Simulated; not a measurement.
Records of electronic-structure calculations.

**Ta2N monolayer: phonons and vibrational spectra**

The cell holds 3 atoms: 1 N and 2 Ta. Cell: a = 3.068 Å, b = 3.068 Å, c = 28.600 Å, α = 90.0°, β = 90.0°, γ = 120.0°. It derives from Ta2N. Vacuum lies along c.

```xyz
3
Lattice="3.0681 0.0000 0.0000 -1.5341 2.6571 0.0000 0.0000 0.0000 28.6000" Properties=species:S:1:pos:R:3
N     0.0000    0.0000   10.0000
Ta    0.0000    1.7714   11.1535
Ta    1.5341    0.8857    8.8465
```

```
method                                                  : DFT PBEsol, scalar-relativistic, plane waves, PAW; PAW set soft_1
program                                                 : unnamed code
settings of one run                                     : cutoff 420 eV, 18×18×1 k-mesh, 6×6×1 q-mesh, Methfessel-Paxton occupations, smearing width 0.2 eV, PAW set soft 1
cost                                                    : 5 runs, 22 min in all on 4 threads of Arm Neoverse V2, shared host (the runs of this entry)
notes                                                   : Values taken over the cell’s volume include its vacuum. The program’s warnings: eigensolver not converged, symmetry narrowed by fft grid and vibrations at or below zero. With no gap, or one that is small against the smearing, the frequencies hang on the k mesh and the smearing, most of all near Kohn anomalies. The phonon runs are without spin polarisation, although the cell has an odd electron count. In a sheet or slab the interpolated bending branch near Γ is rough, since the rotational sum rule isn’t imposed. Spin-orbit coupling is left out, which can matter for the heavy elements here. The PAW files were made for PBE and serve the other functionals too. A phonon run warned that its eigensolver left some bands unconverged in a pass. The starting cell was built on a prototype and not taken from a measurement. These are harmonic frequencies at zero temperature: anharmonic shifts, linewidths and thermal expansion are left out.
space group after relaxation (within 0.01 Å)            : P-3m1
area per atom                                           : 2.72 Å²
electronic character                                    : no gap on this mesh
highest optical mode at the zone centre (no LO-TO term) : 587 cm⁻¹
lowest optical zone-centre mode                         : 121 cm⁻¹
lowest mode on the q mesh (acoustic modes at Γ apart)   : 30.7 cm⁻¹
highest frequency on the path or at a solved wavevector : 587 cm⁻¹
zero-point energy per atom                              : 49.2 meV
heat capacity at 300 K                                  : 20.9 J/(mol atoms K)
vibrational entropy at 300 K                            : 29.0 J/(mol atoms K)
imaginary modes on the 6×6×1 q mesh                     : none
```

No mode is imaginary at the 7 irreducible wavevectors solved, but between them the interpolated path dips to 3.7i cm⁻¹, so stability is not settled. The optical modes at Γ span 121 to 587 cm⁻¹.

[Logs are printed without paths, hosts, clocks, repeated set-up lines and the standing remarks that a program may print on its own settings, such as how far it seeks lower states.]

[Hosts, paths, dates, database ids (printed as entryN), source tags and the programs' standing remarks are cut or masked in the printed files.]
